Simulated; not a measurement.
## Scatterers in a linear Mg chain

Aim: how strongly do single defects scatter electrons in this chain?

Main program and level: unnamed code; DFT PBE, plane waves, PAW; relaxation of a chain's period, in the first sound run; inputs show where later runs differ.

### Step 1. Starting point

The cell holds 1 atom: 1 Mg. Its edges and angles: a = 7.500 Å, b = 7.500 Å, c = 2.623 Å, α = 90.0°, β = 90.0°, γ = 90.0°. Vacuum lies along a and b. The structure's axis is c.

Coordinates:

```cif
data_structure
_symmetry_space_group_name_H-M 'P 1'
_symmetry_Int_Tables_number 1
_cell_length_a 7.5000
_cell_length_b 7.5000
_cell_length_c 2.6226
_cell_angle_alpha 90.000
_cell_angle_beta 90.000
_cell_angle_gamma 90.000
_cell_volume 147.52
loop_
_atom_site_label
_atom_site_type_symbol
_atom_site_fract_x
_atom_site_fract_y
_atom_site_fract_z
_atom_site_occupancy
Mg1 Mg 0.50000 0.50000 0.00000 1
```

### Step 2. Relaxation of atoms and period

Band widths follow the bond lengths, so the chain is relaxed first. The atoms and the third cell vector are free; the box across stays fixed as vacuum. Moments are seeded so that a magnetic state can form if it lies lower. A Fermi-Dirac smearing is set since the result may be a metal. The pressure printed is a third of the stress's trace over the whole box, vacuum included; only the stress along the axis is relaxed.

The input, input.yaml:

```yaml
crystal:
  lattice:
    - [7.5, 0.0, 0.0]
    - [0.0, 7.5, 0.0]
    - [0.0, 0.0, 2.6226]
  atoms:
    - { symbol: Mg, position: [0.5, 0.5, 0.0], spin: 0.5 }
magnetization:
  spin_polarized: true
kpoints:
  mp_grid: { grid: [1, 1, 31] }
scf:
  occupations: { method: fermi_dirac, width: 0.05 }
hamiltonian:
  xc: pbe
relax:
  cell: { fix: [a, b, alpha, beta, gamma] }
  max_steps: 60
```

Run with:

```
dft run input.yaml --threads 4 --pin off --max-ram 8192MiB --backend cpu --events-out ev --progress --plain --runs-dir out
```

Numbers of over 12 decimals in the logs are rounded to 6 here.

The program printed:

```text
Engine: dft, x86_64-unknown-linux-gnu
Pseudopotentials: kind: paw
Pseudopotential: Mg, paw, valence charge 10, recommended cutoff 420 eV (normal), Mg.paw
Functional definition: PBE
  parameter kappa = 0.804
  parameter beta = 0.066725
  exchange = pbe_x(kappa = kappa, mu = beta*pi^2/3)
  correlation = pbe_c(beta = beta)
Crystal: 1 atoms, lattice volume = 147.521 Å³
Basis set: ecut = 420 eV, 2913 PW (Γ), exchange–correlation on 108×108×36 points (8 copies of the dense FFT grid, shifted against one another)
Bands: 10, of which v1, the nominal top of the filled ones, is band 5 counted from 1 (4 counted from 0)
Symmetry: 16 space group operations
Space group: P4/mmm (ITA 123), of the structure as read, at distance tolerance 5.3e-5 Å
Magnetic group: BNS 123.339 (UNI 999), of the structure as read, at distance tolerance 5.3e-5 Å
k-points: 16 of 31
Non-local potential: Mg, projectors of the file, l = 0: 3, l = 1: 2, l = 2: 1
PAW form: soft (Blöchl's): semilocal exchange-correlation on the pseudo side does not see the compensation charge
PAW one-centre angular grid: Mg, 110 points (default); XC on 64 Gauss nodes
Initial density: superposition of atomic densities (neutral atoms: chi_scale 0, normalization atom)
Starting moments: Σ|m| = 0.5 μB on 1 of 1 site
Initial wavefunctions: pseudopotential atomic-orbital guess
Functional: x = pbe(κ = 0.804, μ = 0.219515), c = pbe(β = 0.066725)
iter 1 solved again at ethr=3.06e-3 eV; its pass at ethr=3.10e-3 eV (dr2=3.06e-1 eV) is discarded
SCF iter   1: F=—  HF=-1922.291165 eV  |F-HF|=—  |Δ(HF+E_count)|=         —  Δρ=2.02e-2 (↑2.02e-2 ↓1.99e-2)  dr2=3.18e-1  dr2_m=5.05e-1  M=0.099 μB ∫|m|=0.100 μB  β_m=0.30  ethr=3.06e-3  ⟨swp⟩=1.0  Hψ=2850  notcnv=0
preconditioner: auto → none  [insulator: Δε(μ)=0.123 eV  Ē_g=5.987 eV  σ=0.050 eV  W_gap=0.53  n_scr=12 (ndim 8)  ℏωp=4.3 eV  f_vac=0.593  D(μ)=1.40/eV (n_scr^D=8)  ε∞_Penn≈1.5]
SCF iter   2: F=—  HF=-1922.296303 eV  |F-HF|=—  |Δ(HF+E_count)|=   5.14e-3  Δρ=1.43e-2 (↑1.43e-2 ↓1.38e-2)  dr2=9.57e-2  dr2_m=2.53e-1  M=0.105 μB ∫|m|=0.105 μB  β_m=0.30  ethr=3.06e-3  ⟨swp⟩=1.7  Hψ=385  notcnv=0
SCF iter   3: F=—  HF=-1922.308030 eV  |F-HF|=—  |Δ(HF+E_count)|=   1.17e-2  Δρ=9.91e-3 (↑9.91e-3 ↓9.46e-3)  dr2=3.07e-3  dr2_m=1.26e-1  M=0.118 μB ∫|m|=0.118 μB  β_m=0.30  ethr=9.57e-4  ⟨swp⟩=2.1  Hψ=513  notcnv=0
SCF iter   4: F=—  HF=-1922.320111 eV  |F-HF|=—  |Δ(HF+E_count)|=   1.21e-2  Δρ=6.95e-3 (↑6.76e-3 ↓6.95e-3)  dr2=3.43e-4  dr2_m=6.35e-2  M=0.114 μB ∫|m|=0.114 μB  β_m=0.30  ethr=3.07e-5  ⟨swp⟩=2.5  Hψ=512  notcnv=0
SCF iter   5: F=—  HF=-1922.325971 eV  |F-HF|=—  |Δ(HF+E_count)|=   5.86e-3  Δρ=4.90e-3 (↑4.79e-3 ↓4.90e-3)  dr2=1.61e-5  dr2_m=3.18e-2  M=0.117 μB ∫|m|=0.117 μB  β_m=0.30  ethr=3.43e-6  ⟨swp⟩=2.0  Hψ=440  notcnv=0
SCF iter   6: F=—  HF=-1922.328968 eV  |F-HF|=—  |Δ(HF+E_count)|=   3.00e-3  Δρ=3.44e-3 (↑3.44e-3 ↓3.43e-3)  dr2=5.86e-7  dr2_m=1.59e-2  M=0.119 μB ∫|m|=0.119 μB  β_m=0.30  ethr=1.61e-7  ⟨swp⟩=2.0  Hψ=489  notcnv=0
Mixer restart at iter 6: flushing history
spin-set hold released at iteration 6 (site moments contracting): the magnetisation degrees of freedom join the quasi-Newton model from the next iteration; the mixer history was flushed
SCF iter   7: F=—  HF=-1922.330501 eV  |F-HF|=—  |Δ(HF+E_count)|=   1.53e-3  Δρ=2.43e-3 (↑2.43e-3 ↓2.43e-3)  dr2=4.38e-7  dr2_m=7.99e-3  M=0.122 μB ∫|m|=0.122 μB  β_m=0.65  ethr=5.86e-9  ⟨swp⟩=3.0  Hψ=538  notcnv=0
SCF iter   8: F=—  HF=-1922.332197 eV  |F-HF|=—  |Δ(HF+E_count)|=   1.70e-3  Δρ=5.87e-5 (↑5.87e-5 ↓5.07e-5)  dr2=8.68e-7  dr2_m=4.00e-6  M=0.132 μB ∫|m|=0.132 μB  β_m=0.82  ethr=4.38e-9  ⟨swp⟩=4.9  Hψ=720  notcnv=0
SCF iter   9: F=—  HF=-1922.332222 eV  |F-HF|=—  |Δ(HF+E_count)|=   2.48e-5  Δρ=3.75e-5 (↑3.75e-5 ↓3.28e-5)  dr2=4.17e-7  dr2_m=1.64e-6  M=0.136 μB ∫|m|=0.136 μB  β_m=0.91  ethr=4.38e-9  ⟨swp⟩=3.4  Hψ=530  notcnv=0
SCF iter  10: F=—  HF=-1922.332250 eV  |F-HF|=—  |Δ(HF+E_count)|=   2.78e-5  Δρ=1.63e-5 (↑1.63e-5 ↓1.58e-5)  dr2=2.70e-7  dr2_m=3.25e-7  M=0.141 μB ∫|m|=0.141 μB  β_m=0.96  ethr=4.17e-9  ⟨swp⟩=3.8  Hψ=547  notcnv=0
SCF iter  11: F=—  HF=-1922.332256 eV  |F-HF|=—  |Δ(HF+E_count)|=   6.05e-6  Δρ=5.49e-6 (↑5.49e-6 ↓2.49e-6)  dr2=6.02e-8  dr2_m=1.85e-8  M=0.145 μB ∫|m|=0.145 μB  β_m=0.88  ethr=1.00e-9  ⟨swp⟩=3.0  Hψ=1214  notcnv=0
SCF iter  12: F=—  HF=-1922.332256 eV  |F-HF|=—  |Δ(HF+E_count)|=   5.52e-8  Δρ=2.99e-6 (↑1.99e-6 ↓2.99e-6)  dr2=6.86e-9  dr2_m=8.04e-9  M=0.145 μB ∫|m|=0.145 μB  β_m=0.94  ethr=6.02e-10  ⟨swp⟩=4.5  Hψ=840  notcnv=0
SCF iter  13: F=—  HF=-1922.332256 eV  |F-HF|=—  |Δ(HF+E_count)|=   5.41e-8  Δρ=1.14e-6 (↑8.51e-7 ↓1.14e-6)  dr2=8.62e-10  dr2_m=1.28e-9  M=0.145 μB ∫|m|=0.145 μB  β_m=0.87  ethr=6.86e-11  ⟨swp⟩=3.8  Hψ=742  notcnv=0
SCF iter  14: F=—  HF=-1922.332256 eV  |F-HF|=—  |Δ(HF+E_count)|=   1.29e-8  Δρ=2.31e-7 (↑2.29e-7 ↓2.31e-7)  dr2=3.36e-13  dr2_m=7.13e-11  M=0.145 μB ∫|m|=0.145 μB  β_m=0.93  ethr=8.62e-12  ⟨swp⟩=3.4  Hψ=670  notcnv=0
SCF iter  15: F=-1922.332256 eV  HF=-1922.332256 eV  |F-HF|=3.87e-12  |Δ(HF+E_count)|=   1.18e-9  Δρ=3.21e-8 (↑2.63e-8 ↓3.21e-8)  dr2=5.00e-13  dr2_m=1.10e-12  M=0.145 μB ∫|m|=0.145 μB  ethr=1.00e-12  ⟨swp⟩=2.8  Hψ=642  notcnv=0
SCF 1 converged in 15 iterations: F = -1922.332256 eV  dr2 = 5.00e-13
  greatest PAW one-centre occupation: 1.000 electrons in one spin orbital (limit 2), on the Mg atom at site 0 (counted from 0), in its partial waves of l = 0
relax step   1: F+E_penalty+E_count = -1922.33225633 eV  Δ(F+E_penalty+E_count) = +0.000e0 eV  max|allowed force component| = 0.000e0 eV/Å  Δτ_max = 0.0000 Å  P = +1.254 GPa  Ω = 147.521 Å³  fix = [a, b, alpha, beta, gamma]  reactions: a -0.127, b -0.127 GPa  (15 SCF iters, dr2 threshold 1.00e-7 eV, accepted)
Crystal: 1 atoms, lattice volume = 154.713 Å³
Basis set: ecut = 420 eV, 3089 PW (Γ), exchange–correlation on 108×108×36 points (8 copies of the dense FFT grid, shifted against one another)
Initial density: handed on by an earlier stage of this run
Starting moments: Σ|m| = 0.5 μB on 1 of 1 site; this step starts from the density that it was given
Initial wavefunctions: those handed on with the density
iter 1 solved again at ethr=1.24e-6 eV; its pass at ethr=3.10e-3 eV (dr2=1.24e-4 eV) is discarded
SCF iter   1: F=—  HF=-1922.475390 eV  |F-HF|=—  |Δ(HF+E_count)|=         —  Δρ=8.98e-4 (↑8.98e-4 ↓7.70e-4)  dr2=1.17e-4  dr2_m=9.63e-4  M=0.105 μB ∫|m|=0.106 μB  β_m=0.30  ethr=1.24e-6  ⟨swp⟩=2.0  Hψ=2736  notcnv=0
[...]
relax step   4: F+E_penalty+E_count = -1922.60947206 eV  Δ(F+E_penalty+E_count) = -4.145e-2 eV  max|allowed force component| = 0.000e0 eV/Å  Δτ_max = 0.0000 Å  P = -0.019 GPa  Ω = 169.281 Å³  energy of the carried Pulay correction = -4.738e-5 eV  fix = [a, b, alpha, beta, gamma]  reactions: a -0.245, b -0.245 GPa  (8 SCF iters, dr2 threshold 1.00e-7 eV, accepted)
[...]
relax step   5: F+E_penalty+E_count = -1922.61496544 eV  Δ(F+E_penalty+E_count) = -5.493e-3 eV  max|allowed force component| = 0.000e0 eV/Å  Δτ_max = 0.0000 Å  P = -0.142 GPa  Ω = 172.858 Å³  energy of the carried Pulay correction = -5.425e-5 eV  fix = [a, b, alpha, beta, gamma]  reactions: a -0.249, b -0.249 GPa  (8 SCF iters, dr2 threshold 1.00e-7 eV, accepted)
[...]
relax step   6: F+E_penalty+E_count = -1922.61514824 eV  Δ(F+E_penalty+E_count) = -1.828e-4 eV  max|allowed force component| = 0.000e0 eV/Å  Δτ_max = 0.0000 Å  P = -0.164 GPa  Ω = 173.618 Å³  energy of the carried Pulay correction = -5.568e-5 eV  fix = [a, b, alpha, beta, gamma]  reactions: a -0.249, b -0.249 GPa  (6 SCF iters, dr2 threshold 1.31e-8 eV, accepted)
[...]
relax step   7: F+E_penalty+E_count = -1922.61692573 eV  Δ(F+E_penalty+E_count) = -1.777e-3 eV  max|allowed force component| = 0.000e0 eV/Å  Δτ_max = 0.0000 Å  P = -0.145 GPa  Ω = 173.618 Å³  fix = [a, b, alpha, beta, gamma]  reactions: a -0.244, b -0.244 GPa  stress off target by 5.34e-2 GPa on what of the cell is left free  SCF on the basis re-selected at this cell (its energy is not comparable with the rows above)  (10 SCF iters)
[...]
relax step   8: F+E_penalty+E_count = -1922.61703614 eV  Δ(F+E_penalty+E_count) = -1.104e-4 eV  max|allowed force component| = 0.000e0 eV/Å  Δτ_max = 0.0000 Å  P = -0.160 GPa  Ω = 174.194 Å³  energy of the carried Pulay correction = -1.149e-6 eV  fix = [a, b, alpha, beta, gamma]  reactions: a -0.245, b -0.245 GPa  (6 SCF iters, dr2 threshold 7.12e-9 eV, accepted)
iter 1 solved again at ethr=6.17e-7 eV; its pass at ethr=3.10e-3 eV (dr2=6.17e-5 eV) is discarded
SCF iter   1: F=—  HF=-1922.616942 eV  |F-HF|=—  |Δ(HF+E_count)|=         —  Δρ=4.38e-6 (↑4.37e-6 ↓4.38e-6)  dr2=3.60e-8  dr2_m=3.37e-12  M=-0.000 μB ∫|m|=0.000 μB  β_m=0.30  ethr=6.17e-7  ⟨swp⟩=2.9  Hψ=3116  notcnv=0
eigensolver tolerance schedule: the retry pair's looser diagonalisation over-reported the residual by 1715.69 of it (diagonalisation noise at 0.52 of the residual, at the tolerance the schedule requests for it); recorded, not acted on — ethr = c·dr2/N_el stays at c = 1.0e-1
preconditioner: auto → none  [insulator: Δε(μ)=0.572 eV  Ē_g=5.112 eV  σ=0.050 eV  W_gap=0.99  n_scr=12 (ndim 8)  ℏωp=4.0 eV  f_vac=0.614  D(μ)=0.03/eV (n_scr^D=0)  ε∞_Penn≈1.6]
SCF iter   2: F=—  HF=-1922.616981 eV  |F-HF|=—  |Δ(HF+E_count)|=   3.93e-5  Δρ=3.03e-6 (↑3.03e-6 ↓3.03e-6)  dr2=3.68e-9  dr2_m=2.43e-12  M=-0.000 μB ∫|m|=0.000 μB  β_m=0.35  ethr=3.60e-10  ⟨swp⟩=3.5  Hψ=526  notcnv=0
SCF iter   3: F=—  HF=-1922.617009 eV  |F-HF|=—  |Δ(HF+E_count)|=   2.81e-5  Δρ=1.69e-6 (↑1.69e-6 ↓1.69e-6)  dr2=3.12e-9  dr2_m=1.41e-12  M=-0.000 μB ∫|m|=0.000 μB  β_m=0.68  ethr=3.68e-11  ⟨swp⟩=3.6  Hψ=438  notcnv=0
SCF iter   4: F=—  HF=-1922.617032 eV  |F-HF|=—  |Δ(HF+E_count)|=   2.29e-5  Δρ=6.11e-7 (↑6.11e-7 ↓6.03e-7)  dr2=3.33e-9  dr2_m=5.86e-13  M=-0.000 μB ∫|m|=0.000 μB  β_m=0.84  ethr=3.12e-11  ⟨swp⟩=3.6  Hψ=440  notcnv=0
SCF iter   5: F=—  HF=-1922.617037 eV  |F-HF|=—  |Δ(HF+E_count)|=   4.51e-6  Δρ=1.62e-7 (↑1.62e-7 ↓1.53e-7)  dr2=7.13e-10  dr2_m=1.68e-13  M=-0.000 μB ∫|m|=0.000 μB  β_m=0.84  ethr=3.12e-11  ⟨swp⟩=3.0  Hψ=402  notcnv=0
SCF iter   6: F=—  HF=-1922.617037 eV  |F-HF|=—  |Δ(HF+E_count)|=   3.68e-7  Δρ=6.68e-8 (↑6.68e-8 ↓6.28e-8)  dr2=9.49e-11  dr2_m=4.46e-14  M=-0.000 μB ∫|m|=0.000 μB  β_m=0.83  ethr=7.13e-12  ⟨swp⟩=3.0  Hψ=404  notcnv=0
SCF iter   7: F=-1922.617037 eV  HF=-1922.617037 eV  |F-HF|=1.52e-10  |Δ(HF+E_count)|=   4.09e-9  Δρ=2.14e-8 (↑2.14e-8 ↓1.97e-8)  dr2=4.79e-12  dr2_m=1.21e-14  M=-0.000 μB ∫|m|=0.000 μB  ethr=1.00e-12  ⟨swp⟩=4.0  Hψ=1200  notcnv=0
the starting moments were not kept: the SCF closed with an absolute magnetisation of 3.4e-7 μB, where they sum to 0.5 μB in size (1 site). That is at most 0.1 of that sum. Measured as dr2_m measures the in/out step, that magnetisation stands 1.0e-14 eV from none, at or under the dr2_threshold of 1.0e-11 eV: it is no larger than a step whose dr2_m would equal this threshold.
SCF 9 converged in 7 iterations: F = -1922.617037 eV  dr2 = 4.79e-12
relax step   9: F+E_penalty+E_count = -1922.61703700 eV  Δ(F+E_penalty+E_count) = -8.592e-7 eV  max|allowed force component| = 0.000e0 eV/Å  Δτ_max = 0.0000 Å  P = -0.160 GPa  Ω = 174.194 Å³  fix = [a, b, alpha, beta, gamma]  reactions: a -0.245, b -0.245 GPa  stress off target by 9.02e-3 GPa on what of the cell is left free  SCF on the basis re-selected at this cell (its energy is not comparable with the rows above)  (7 SCF iters)
basis re-selected at this cell: Δ(F+E_penalty+E_count) = -8.592e-7 eV, ΔP = -0.000 GPa vs the last step (what re-selecting the basis moved, of the pressure what is left beyond the Pulay correction that the steps carried, after the strain that the cell walked since its last selection, with what the two solves' SCF thresholds leave and, on support functions, any second-order correction that the steps lacked; it is no measure of the basis error at this ecutwfc). This SCF's stress stands 9.02e-3 GPa from its target on what of the cell is left free (relax.cell.stress_tol is 5.00e-2 GPa) and its largest allowed force component is 0.00e0 eV/Å (relax.f_tol is 1.00e-2 eV/Å): [rest of the remark cut]
SCF converged after 7 iterations
Magnetization: -0.0000 μB (5.0000 up, 5.0000 down)
Absolute magnetization: 0.0000 μB (∫|ρ↑−ρ↓|, with the PAW one-centre terms)
Spin contamination: 0.0000 ħ² per cell (⟨S²⟩ above its minimum at these occupations)
Per-site moments (μB) at R_I (Å): [(8.927175950632317e-9, 1.277426)]
Free energy (F): -1922.617037 eV
Harris-Foulkes:  -1922.617037 eV  (|F-HF|=1.52e-10)
Internal energy: -1922.616504 eV  (E = F + TS)
E sigma→0 (E₀):  -1922.616770 eV
Entropy (-TS):   -0.000533 eV (-0.533 meV/atom)
Fermi energy:    -1.097045 eV
--- Per-component energies (eV) ---
  E_band       = -434.437063
  E_kinetic    = 72.902792
  E_local      = -2500.907165  (includes V_loc(G=0)·N_el)
  E_nonlocal   = 96.771176
  E_hartree    = 980.405956
  E_xc         = -26.440075
  E_vxc        = -33.985806  (∫ρ·V_xc dr)
  E_paw        = -293.360710  (= ΣΔE_a)
  E_vpaw       = -30.029906  (= ΣTr[D̂ρ^β])
  E_aug_tail   = -0.000003  (compensation charges beyond the density's cutoff)
  E_ewald      = -251.988475
  E_smearing   = -0.000533  (= −TS)
  E_closure    = -0.000000  (closes the sum)
  Σ components = -1922.617037   (vs F -1922.617037, Δ=0.00e0)
--- Forces (eV/Å), atoms counted from 1 ---
  atom   1  Mg     0.00000000    -0.00000000     0.00000000
  max |Σ_I F_I| component: 1.26e-29 eV/Å
--- Stress (GPa, compression-positive) ---
       -0.244600       0.000000       0.000000
        0.000000      -0.244600       0.000000
        0.000000       0.000000       0.009021
  P = ⅓ Tr σ = -0.1601 GPa (-1.601 kbar)
--- Relaxed structure (7 steps of the walk, 7 accepted, 2 SCFs on fresh bases) ---
  F+E_penalty+E_count = -1922.61703700 eV   max|allowed force component| = 0.000e0 eV/Å   (the final SCF, on the basis selected at the relaxed cell)
  cell:  # Å, volume = 174.1944 Å³
    - [7.5, 0.0, 0.0]
    - [0.0, 7.5, 0.0]
    - [0.0, 0.0, 3.096789]
  atoms:
    - { symbol: Mg, position: [0.5, 0.5, 0.0] }
```

Wall time 12 s (4 threads of Intel Xeon Platinum 8488C (Sapphire Rapids), shared host); peak memory 0.44 GiB; 41 s of CPU time.

Step by step:

| step | energy less that of the first step (eV) | largest force component (eV/Å) | pressure (GPa) | volume (Å³) |
| --- | --- | --- | --- | --- |
| 1 | 0.0000 | 0.0000 | 1.25 | 147.52 |
| 2 | -0.1461 | 0.0000 | 0.74 | 154.71 |
| 3 | -0.2358 | 0.0000 | 0.32 | 161.90 |
| 4 | -0.2772 | 0.0000 | -0.02 | 169.28 |
| 5 | -0.2827 | 0.0000 | -0.14 | 172.86 |
| 6 | -0.2829 | 0.0000 | -0.16 | 173.62 |
| 7* | -0.2847 | 0.0000 | -0.15 | 173.62 |
| 8 | -0.2848 | 0.0000 | -0.16 | 174.19 |
| 9* | -0.2848 | 0.0000 | -0.16 | 174.19 |

Relaxation steps marked * repeat the geometry before them on a plane-wave basis chosen anew for their cell, so energy and pressure can jump there.

| cell as run | before | after | change |
| --- | --- | --- | --- |
| c (Å) | 2.623 | 3.097 | +18.1 % |

The relaxed structure:

```xyz
1
Lattice="7.5000 0.0000 0.0000 0.0000 7.5000 0.0000 0.0000 0.0000 3.0968" Properties=species:S:1:pos:R:3
Mg    3.7500    3.7500    0.0000
```

Numbers from this step:

* energy at zero smearing: -1922.6168 eV
* cell length along the wire: 3.097 Å

The cell's length comes to 3.097 Å with no moment. That is +18 % against the start, more than a small adjustment.

The cell grew by 18.1 % in its periodic edges.

[end of part 1 of 4]

[Logs are printed without paths, hosts, clocks, repeated set-up lines and the standing remarks that a program may print on its own settings, such as how far it seeks lower states.]

[Hosts, paths, dates, database ids (printed as entryN), source tags and the programs' standing remarks are cut or masked in the printed files.]
